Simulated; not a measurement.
# Simulated STM of Rh(110)-(1x3)-N, longbridge site, part 2 of 4

What would an STM show on Rh(110)-(1x3)-N, longbridge site at several biases?

Plane-wave DFT, PBE-D3(BJ), built-in PAW (the session's first sound run).

So far, work function, upper face (eV): step 2 (relaxation) 5.12.

## (3) Band densities for the images

This step: plane-wave DFT, PBE-D3(BJ), built-in PAW; Tersoff-Hamann images.

In the Tersoff-Hamann model the current follows the density of the states between the Fermi level and the bias, at the tip's place. That density is a faint tail, so the mesh is dense, empty bands are added and converged tightly, and narrow windows give the spectrum.

File input.yaml:

```yaml
crystal:
  lattice:
    - [11.4, 0.0, 0.0]
    - [0.0, 2.6870057685, 0.0]
    - [0.0, 0.0, 23.4268059139]
  atoms:
    - { symbol: Rh, position: [1.7e-09, 0.0, 0.3628322201] }
    - { symbol: Rh, position: [0.3333333317, 0.0, 0.3628322201] }
    - { symbol: Rh, position: [0.6666666667, 0.0, 0.3628322201] }
    - { symbol: Rh, position: [0.1666666667, 0.5, 0.4201811771] }
    - { symbol: Rh, position: [0.5000000017, 0.5, 0.4201811771] }
    - { symbol: Rh, position: [0.8333333317, 0.5, 0.4201811771] }
    - { symbol: Rh, position: [-0.0044385148, 0.0, 0.47633674] }
    - { symbol: Rh, position: [0.3377718481, 0.0, 0.47633674] }
    - { symbol: Rh, position: [0.6666666667, 0.0, 0.4759604573] }
    - { symbol: Rh, position: [0.1666666667, 0.5, 0.5273695995] }
    - { symbol: Rh, position: [0.4956790384, 0.5, 0.5393533854] }
    - { symbol: Rh, position: [0.837654295, 0.5, 0.5393533854] }
    - { symbol: Rh, position: [0.0214174128, 0.0, 0.5939784682] }
    - { symbol: Rh, position: [0.3119159205, 0.0, 0.5939784682] }
    - { symbol: Rh, position: [0.6666666667, 0.0, 0.5870068626] }
    - { symbol: "N", position: [0.1666666667, 0.0, 0.6270610039] }
kpoints:
  mp_grid: { grid: [6, 22, 1] }
hamiltonian:
  xc: pbe
  dispersion: d3bj
scf:
  occupations: { method: fermi_dirac, width: 0.05 }
  convergence: { dr2_threshold: 1.0e-09 }
  n_extra_bands: 31
efield:
  axis: 3
  dipole_correction: true
  ramp_position: 0.97
  ramp_width: 0.06
output:
  band_densities:
    - { e_range: [-0.1, 0] }
    - { e_range: [-0.5, 0] }
    - { e_range: [-1.0, 0] }
    - { e_range: [0, 0.1] }
    - { e_range: [0, 0.5] }
    - { e_range: [0, 1.0] }
    - { e_range: [-2.0, -1.8] }
    - { e_range: [-1.8, -1.6] }
    - { e_range: [-1.6, -1.4] }
    - { e_range: [-1.4, -1.2] }
    - { e_range: [-1.2, -1.0] }
    - { e_range: [-1.0, -0.8] }
    - { e_range: [-0.8, -0.6] }
    - { e_range: [-0.6, -0.4] }
    - { e_range: [-0.4, -0.2] }
    - { e_range: [-0.2, 0.0] }
    - { e_range: [0.0, 0.2] }
    - { e_range: [0.2, 0.4] }
    - { e_range: [0.4, 0.6] }
    - { e_range: [0.6, 0.8] }
    - { e_range: [0.8, 1.0] }
    - { e_range: [1.0, 1.2] }
    - { e_range: [1.2, 1.4] }
    - { e_range: [1.4, 1.6] }
    - { e_range: [1.6, 1.8] }
    - { e_range: [1.8, 2.0] }
  band_residual_tolerance: 0.0001
  dos: { projected: true, e_range: [-5, 4] }
  write_potential: true
  write_density: true
  volumetric_format: npy
```

Run with:

```console
$ dft run input.yaml --threads 4 --pin off --max-ram 12288MiB --backend cpu --events-out ev --progress --plain --runs-dir out
```

Numbers of over 12 decimals in the logs are rounded to 6 here.

Output:

```text
[...]
Crystal: 16 atoms, lattice volume = 717.607 Å³
Basis set: ecut = 420 eV, 14117 PW (Γ)
Bands: 161, of which v1, the nominal top of the filled ones, is band 130 counted from 1 (129 counted from 0)
Symmetry: 4 space group operations
[...]
k-points: 48 of 132
[...]
SCF iter   1: F=—  HF=-96424.033142 eV  |F-HF|=—  |Δ(HF+E_count)|=         —  Δρ=9.63e-3  dr2=1.91e0  ethr=1.77e-3  p=-0.090 e·Å  D=-2.27e-2 V/Å  ΔV_dip=0.53 eV  dr2_dipole=3.34e-1  V_vac-E_F(+/−)=4.89/4.35 eV  ⟨swp⟩=7.8  Hψ=33346  notcnv=0  defer=348
[...]
SCF iter  12: F=-96423.986177 eV  HF=-96423.986177 eV  |F-HF|=5.97e-9  |Δ(HF+E_count)|=   1.49e-8  Δρ=2.35e-7  dr2=8.21e-10  ethr=1.00e-12  p=-0.090 e·Å  D=-2.28e-2 V/Å  ΔV_dip=0.53 eV  dr2_dipole=3.32e-11  V_vac-E_F(+/−)=5.13/4.59 eV  ⟨swp⟩=22.3  Hψ=35691  notcnv=0
SCF 1 converged in 12 iterations: F = -96423.986177 eV  dr2 = 8.21e-10
[...]
NSCF: frozen V_eff on 20 k-points
efield: sawtooth ramp at fractional position 0.9700 (kept from the solve that this one continues, or follows in the run), width 0.0600; the density the first Hamiltonian is built on has a dipole p = -0.090 e·Å; the dipole correction subtracts the counter field D = -2.28e-2 V/Å, which shifts the + side's vacuum level by +0.53 eV against the − side's; the planar-averaged density in the ramp window peaks in size at 1.8e-6 e/Å³
WARN: The output density's exchange-correlation potential varies sharply where the density is thin. Do not read a vacuum level from v_tot or v_xc, or from such a field of the output density. On a cell that repeats whose density bears no net charge and no dipole along the vacuum's axis use v_es (v_loc + v_h of the components); under efield.dipole_correction with no amplitude use v_es + v_field, which holds any externa [...]
SCF converged after 12 iterations
Free energy (F): -96423.986177 eV
[...]
Internal energy: -96423.750268 eV  (E = F + TS)
E sigma→0 (E₀):  -96423.868223 eV
Entropy (-TS):   -0.235909 eV (-14.744 meV/atom)
Fermi energy:    3.103941 eV
Dipole field:    D = -0.022756 V/Å  (p = -0.090245 e·Å, saw-weighted, corrected)
Work function:   Φ+ = 5.1260 eV   Φ− = 4.5929 eV
[...]
--- Band table (eV; the first three rows and the last of 48) ---
  k-point 0: bands = [... 126 lower, 2.7054, 2.7093, 2.7755, 2.8449, 3.0196, 3.0617, 3.1041, 3.2978, ... 27 higher]
  k-point 1: bands = [... 126 lower, 2.6454, 2.7842, 2.7896, 2.8568, 2.9373, 3.0955, 3.1137, 3.2097, ... 27 higher]
  k-point 2: bands = [... 126 lower, 2.6143, 2.7420, 2.7841, 2.8612, 2.8650, 3.0496, 3.0738, 3.1743, ... 27 higher]
  k-point 47: bands = [... 126 lower, 3.6203, 3.6746, 3.6782, 3.7045, 3.7137, 3.7656, 3.7904, 3.8023, ... 27 higher]
--- Band densities, each state counted as filled ---
  window                                       electrons  max residual (eV)  cut levels
  e_range: [-0.1, 0]                            2.484848             2.7e-6           0
  e_range: [-0.5, 0]                           13.469697             2.7e-6           0
  e_range: [-1, 0]                             25.621212             2.7e-6           0
  e_range: [0, 0.1]                             3.181818             9.4e-6           0
  e_range: [0, 0.5]                            13.515152             1.8e-5           0
  e_range: [0, 1]                              22.893939             5.0e-5           0
  e_range: [-2, -1.8]                           4.818182             2.2e-6           0
  e_range: [-1.8, -1.6]                         4.803030             2.0e-6           0
  e_range: [-1.6, -1.4]                         5.045455             2.1e-6           0
  e_range: [-1.4, -1.2]                         4.530303             2.2e-6           0
  e_range: [-1.2, -1]                           4.636364             2.2e-6           0
  e_range: [-1, -0.8]                           4.954545             2.2e-6           0
  e_range: [-0.8, -0.6]                         5.075758             2.2e-6           0
  e_range: [-0.6, -0.4]                         4.257576             2.1e-6           0
  e_range: [-0.4, -0.2]                         5.727273             2.2e-6           0
  e_range: [-0.2, 0]                            5.606061             2.7e-6           0
  e_range: [0, 0.2]                             6.424242             9.4e-6           0
  e_range: [0.2, 0.4]                           4.272727             1.4e-5           0
  e_range: [0.4, 0.6]                           5.303030             4.1e-5           0
  e_range: [0.6, 0.8]                           4.636364             3.6e-5           0
  e_range: [0.8, 1]                             2.257576             5.0e-5           0
  e_range: [1, 1.2]                             1.363636             2.9e-5           0
  e_range: [1.2, 1.4]                           0.969697             3.0e-5           0
  e_range: [1.4, 1.6]                           1.469697             3.3e-5           0
  e_range: [1.6, 1.8]                           1.121212             3.4e-5           0
  e_range: [1.8, 2]                             1.272727             2.2e-5           0
```

Elapsed: 4.9 min, on 4 threads of AMD EPYC 7R13 (Zen 3), shared host; peak memory 6.4 GiB; 19 min of CPU time.

Numbers from this step:

```yaml
energy_at_zero_smearing: -96423.8682 eV
work_function_upper_face: 5.126 eV
work_function_lower_face: 4.593 eV
dipole_along_the_normal: -0.09025 e·Å
decay_constant_at_minus_0p1_v: 1.283 Å⁻¹
decay_constant_at_minus_0p5_v: 1.293 Å⁻¹
decay_constant_at_minus_1_v: 1.311 Å⁻¹
decay_constant_at_plus_0p1_v: 1.267 Å⁻¹
decay_constant_at_plus_0p5_v: 1.203 Å⁻¹
decay_constant_at_plus_1_v: 1.160 Å⁻¹
step_between_the_vacuum_levels: 0.5331 eV
```

Tip height over the top atom over a1 and a2. Constant current at the density 6.936e-05 e/Å^3, sample bias +0.5 V.

Ten even steps from '_' (2.30 Å) to '@' (2.62 Å):
```
@@@@%%%%@@@@%%%%@@@@@@##==....--**##%%##++::..::++%%@@
@@@@%%%%%%%%%%%%@@@@%%**--....--**######++::..::++##@@
@@@@%%%%%%%%%%%%@@@@%%**--....--++####**==::..::++##@@
@@%%############%%@@%%**--....--++####**==::__::==##%%
%%%%##**####**##%%%%%%**--__..--++**##**==::__..==##%%
%%##************##%%##++::____::++****++==..__..==**%%
%%##**++++++++**##%%##++::____::==****++--..__..==**%%
%%##++++++++++**##%%##++::____::==****++--..__..--**##
####++++++++++++######++::____::==++**++--..__..--**##
%%##++++++++++**##%%##++::____::==****++--..__..--**##
%%##**++++++++**##%%##++::____::==****++--..__..==**%%
%%##************##%%##++::____::++****++==..__..==**%%
%%%%##**####**##%%%%%%**--__..--++**##**==::__..==##%%
@@%%############%%@@%%**--....--++####**==::__::==##%%
@@@@%%%%%%%%%%%%@@@@%%**--....--++####**==::..::++##@@
@@@@%%%%%%%%%%%%@@@@%%**--....--**######++::..::++##@@
@@@@%%%%@@@@%%%%@@@@@@##==....--**##%%##++::..::++%%@@
@@@@%%%%@@@@%%%%@@@@@@##==....==**##%%##++::..::++%%@@
```
Columns: a1 from 0 to 0.975; rows upwards: a2 from 0 to 0.944.

Tip height over the top atom over a1 and a2. Constant current at the density 1.765e-04 e/Å^3, sample bias +1 V.

Ten even steps from '0' (2.35 Å) to '9' (2.70 Å):
```
433466433443112589997411234
433455433443112579986411234
433455423442102579986410234
332355323332102579986310134
322344322332002478986310133
322344312332001478986310123
321243212332001478886300123
211233212231001468875300123
211233211221001468875300123
211233212231001468875300123
321243212332001478886300123
322344312332001478986310123
322344322332002478986310133
332355323332102579986310134
433455423442102579986410234
433455433443112579986411234
433466433443112589997411234
433466433443112589997411234
```
Columns: a1 from 0 to 0.975; rows upwards: a2 from 0 to 0.944.

Tip height over the top atom over a1 and a2. Constant current at the density 5.511e-06 e/Å^3, sample bias +1 V.

Values in Å, 12 rows by 16 columns, each cell a mean:
```
3.92 3.87 3.84 3.84 3.88 3.93 3.97 4.00 4.05 4.13 4.18 4.17 4.11 4.03 3.99 3.96
3.92 3.87 3.84 3.84 3.87 3.93 3.97 4.00 4.05 4.13 4.18 4.17 4.11 4.03 3.99 3.96
3.92 3.86 3.84 3.84 3.87 3.93 3.97 4.00 4.05 4.13 4.18 4.17 4.11 4.03 3.99 3.96
3.92 3.86 3.83 3.83 3.87 3.92 3.97 3.99 4.05 4.13 4.18 4.16 4.10 4.02 3.98 3.96
3.91 3.86 3.83 3.83 3.86 3.92 3.96 3.99 4.05 4.13 4.17 4.16 4.10 4.02 3.98 3.96
3.91 3.86 3.83 3.83 3.86 3.92 3.96 3.99 4.05 4.12 4.17 4.16 4.10 4.02 3.98 3.95
3.91 3.86 3.83 3.83 3.86 3.92 3.96 3.99 4.05 4.12 4.17 4.16 4.10 4.02 3.98 3.96
3.91 3.86 3.83 3.83 3.87 3.92 3.97 3.99 4.05 4.13 4.17 4.16 4.10 4.02 3.98 3.96
3.92 3.86 3.84 3.84 3.87 3.93 3.97 4.00 4.05 4.13 4.18 4.17 4.10 4.03 3.98 3.96
3.92 3.87 3.84 3.84 3.87 3.93 3.97 4.00 4.05 4.13 4.18 4.17 4.11 4.03 3.99 3.96
3.92 3.87 3.84 3.84 3.88 3.93 3.97 4.00 4.05 4.13 4.18 4.17 4.11 4.03 3.99 3.96
3.92 3.87 3.84 3.85 3.88 3.93 3.97 4.00 4.05 4.13 4.18 4.17 4.11 4.03 3.99 3.96
```
Columns: a1 from 0 to 0.975; rows upwards: a2 from 0 to 0.944.

Tip height over the top atom over a1 and a2. Constant current at the density 1.585e-07 e/Å^3, sample bias -0.1 V.

Values in Å, 12 rows by 16 columns, each cell a mean:
```
4.11 4.16 4.19 4.19 4.16 4.09 3.98 3.85 3.80 3.84 3.89 3.88 3.83 3.80 3.89 4.02
4.10 4.16 4.19 4.19 4.15 4.09 3.98 3.84 3.80 3.84 3.89 3.88 3.82 3.80 3.89 4.02
4.10 4.16 4.19 4.18 4.15 4.08 3.97 3.84 3.79 3.84 3.89 3.88 3.82 3.79 3.88 4.01
4.09 4.15 4.18 4.18 4.14 4.08 3.96 3.83 3.79 3.84 3.89 3.88 3.82 3.79 3.87 4.00
4.08 4.15 4.18 4.18 4.14 4.07 3.95 3.83 3.79 3.84 3.88 3.87 3.82 3.78 3.87 3.99
4.08 4.14 4.18 4.17 4.14 4.07 3.95 3.82 3.78 3.84 3.88 3.87 3.82 3.78 3.86 3.99
4.08 4.14 4.18 4.18 4.14 4.07 3.95 3.83 3.79 3.84 3.88 3.87 3.82 3.78 3.87 3.99
4.09 4.15 4.18 4.18 4.14 4.07 3.96 3.83 3.79 3.84 3.89 3.87 3.82 3.79 3.87 4.00
4.10 4.15 4.19 4.18 4.15 4.08 3.97 3.84 3.79 3.84 3.89 3.88 3.82 3.79 3.88 4.01
4.10 4.16 4.19 4.19 4.15 4.09 3.97 3.84 3.79 3.84 3.89 3.88 3.82 3.80 3.88 4.01
4.11 4.16 4.19 4.19 4.16 4.09 3.98 3.85 3.80 3.84 3.89 3.88 3.83 3.80 3.89 4.02
4.11 4.16 4.19 4.19 4.16 4.10 3.98 3.85 3.80 3.85 3.89 3.88 3.83 3.80 3.89 4.02
```
Columns: a1 from 0 to 0.975; rows upwards: a2 from 0 to 0.944.

Density over a1 and a2. Constant height 4 Å over the top atom, sample bias -1 V.

Ten even steps from '_' (1.51 × 1e-6 e/Å³) to '@' (2.51 × 1e-6 e/Å³):
```
@@@@@@@@@@@@@@@@@@@@##==::____..--======::____..--++%%
@@@@@@@@%%%%@@@@@@@@##==::____..--======::____..--++%%
%%@@@@%%%%%%%%@@@@%%##==::____..--======::____..--++##
%%@@%%%%####%%@@@@%%**==..____..--======::______::++##
%%%%%%########%%%%%%**==..____..--====--::______::++##
%%%%%%##****##%%%%%%**==..____..--====--::______::++##
%%%%####****####%%##**--..____..--====--::______::++##
##%%##********##%%##**--..____..--====--::______::==##
##%%##********##%%##**--..____..--====--::______::==##
##%%##********##%%##**--..____..--====--::______::==##
%%%%####****####%%##**--..____..--====--::______::++##
%%%%%%##****##%%%%%%**==..____..--====--::______::++##
%%%%%%########%%%%%%**==..____..--====--::______::++##
%%@@%%%%####%%@@@@%%**==..____..--======::______::++##
%%@@@@%%%%%%%%@@@@%%##==::____..--======::____..--++##
@@@@@@@@%%%%@@@@@@@@##==::____..--======::____..--++%%
@@@@@@@@@@@@@@@@@@@@##==::____..--======::____..--++%%
@@@@@@@@@@@@@@@@@@@@##==::____..--======::____..--++%%
```
Columns: a1 from 0 to 0.975; rows upwards: a2 from 0 to 0.944.

The local density of states 4 A over the top atom by energy, zero at the Fermi level; values in e/(Å³ eV):

```
energy (eV)  mean over the cell  over N (atom 16)  over Rh (atom 13)
      -1.90              5.4e-7            7.6e-7             6.8e-7
      -1.70              9.9e-7            1.8e-6             1.4e-6
      -1.50              6.3e-7            9.0e-7             7.1e-7
      -1.30              8.7e-7            1.2e-6             9.3e-7
      -1.10              1.8e-6            2.2e-6             2.2e-6
      -0.90              1.3e-6            1.1e-6             1.7e-6
      -0.70              2.1e-6            1.6e-6             2.4e-6
      -0.50              1.9e-6            2.2e-6             2.2e-6
      -0.30              2.8e-6            4.1e-6             3.4e-6
      -0.10              1.9e-6            3.1e-6             2.4e-6
      -0.05              1.6e-6            2.7e-6             2.0e-6
       0.05              3.1e-6            3.4e-6             4.8e-6
       0.10              2.9e-6            3.4e-6             4.6e-6
       0.30              2.5e-6            2.4e-6             3.2e-6
       0.50              7.8e-6            2.7e-6             5.1e-6
       0.70              6.4e-6            2.8e-6             5.0e-6
       0.90              8.0e-6            6.9e-6             5.9e-6
       1.10              5.4e-6            4.8e-6             5.4e-6
       1.30              3.2e-6            3.8e-6             2.6e-6
       1.50              4.5e-6            3.9e-6             3.4e-6
       1.70              4.5e-6            3.8e-6             4.8e-6
       1.90              6.4e-6            4.7e-6             7.2e-6
```

States from -0.5 to 0 eV. Table of planar mean of the window's density by height over the top atom:

| height over the top atom (Å) | planar mean of the window's density (e/Å³) |
| --- | --- |
| 1.50 | 7.3e-4 |
| 1.75 | 3.8e-4 |
| 2.00 | 2.0e-4 |
| 2.25 | 1.1e-4 |
| 2.50 | 5.7e-5 |
| 2.75 | 3.0e-5 |
| 3.00 | 1.6e-5 |
| 3.25 | 8.2e-6 |
| 3.50 | 4.3e-6 |
| 3.75 | 2.3e-6 |
| 4.00 | 1.2e-6 |
| 4.25 | 6.2e-7 |
| 4.50 | 3.2e-7 |
| 4.75 | 1.7e-7 |
| 5.00 | 8.9e-8 |
| 5.25 | 4.7e-8 |
| 5.50 | 2.5e-8 |
| 5.75 | 1.3e-8 |
| 6.00 | 6.9e-9 |
| 6.25 | 3.7e-9 |
| 6.50 | 1.9e-9 |
| 6.75 | 1.0e-9 |
| 7.00 | 5.5e-10 |

Projected DOS per atom over height of the atomic layer and energy from the Fermi level. Layers: Rh3 Rh3 Rh3 Rh3 Rh3 N from below.

Ten even steps from '_' (0.14 states/eV) to '@' (2.51 states/eV), each cell a mean:
```
____________
____________
____________
____________
__________..
________..--
________..--
::::::::::::
**####++==..
@@##++##++..
@@**==##**..
%%====++++__
%%==++++**__
@@--++==%%__
##====++**..
%%******%%__
##**####**..
++**==++**..
**%%==**++__
::==------__
::****++--..
..**%%++--::
```
Columns: height of the atomic layer (Å) from 8.5 to 14.7 (not evenly spaced); rows upwards: energy from the Fermi level (eV) from -4.97 to 3.92.

Band density in the ca plane at fractional y = 0.000, with atoms of Rh and N within 0.2 Å of it.

Values in Å⁻³, 13 rows by 16 columns, each cell a mean:
```
0.00 0.02 0.08 0.01 0.02 0.03 0.00 0.01 0.02 0.00 0.00 0.00 0.00 0.00 0.00 0.00
0.00 0.00 0.00 0.00 0.00 0.00 0.00 0.00 0.00 0.00 0.00 0.00 0.00 0.00 0.00 0.00
0.00 0.00 0.00 0.00 0.00 0.00 0.00 0.00 0.00 0.00 0.00 0.00 0.00 0.00 0.00 0.00
0.00 0.01 0.05 0.01 0.02 0.02 0.01 0.07 0.03 0.00 0.00 0.00 0.00 0.00 0.00 0.00
0.00 0.02 0.09 0.01 0.03 0.03 0.01 0.12 0.04 0.00 0.00 0.00 0.00 0.00 0.00 0.00
0.00 0.01 0.01 0.00 0.00 0.01 0.00 0.01 0.01 0.00 0.00 0.00 0.00 0.00 0.00 0.00
0.00 0.00 0.00 0.00 0.00 0.00 0.00 0.00 0.00 0.00 0.00 0.00 0.00 0.00 0.00 0.00
0.00 0.01 0.03 0.00 0.01 0.01 0.00 0.00 0.01 0.00 0.00 0.00 0.00 0.00 0.00 0.00
0.00 0.03 0.13 0.02 0.04 0.05 0.01 0.04 0.04 0.00 0.00 0.00 0.00 0.00 0.00 0.00
0.00 0.01 0.04 0.00 0.01 0.01 0.00 0.03 0.01 0.00 0.00 0.00 0.00 0.00 0.00 0.00
0.00 0.00 0.00 0.00 0.00 0.00 0.00 0.00 0.01 0.00 0.00 0.00 0.00 0.00 0.00 0.00
0.00 0.00 0.01 0.00 0.00 0.00 0.00 0.01 0.01 0.00 0.00 0.00 0.00 0.00 0.00 0.00
0.00 0.03 0.11 0.01 0.03 0.04 0.01 0.06 0.03 0.00 0.00 0.00 0.00 0.00 0.00 0.00
```
Columns run along c (16.0 Å, from fractional 0.27 to 0.95 of the cell), rows up along a (11.4 Å). Atoms in or near the plane, at fractional coordinates: Rh at (0.36, 0.00), Rh at (0.36, 0.33), Rh at (0.36, 0.67), Rh at (0.48, 0.00), Rh at (0.48, 0.34), Rh at (0.48, 0.67), Rh at (0.59, 0.02), Rh at (0.59, 0.31), Rh at (0.59, 0.67), N at (0.63, 0.17).

(Continued in part 3 of 4.)

[Logs are printed without paths, hosts, clocks, repeated set-up lines and the standing remarks that a program may print on its own settings, such as how far it seeks lower states.]

[Hosts, paths, dates, database ids (printed as entryN), source tags and the programs' standing remarks are cut or masked in the printed files.]
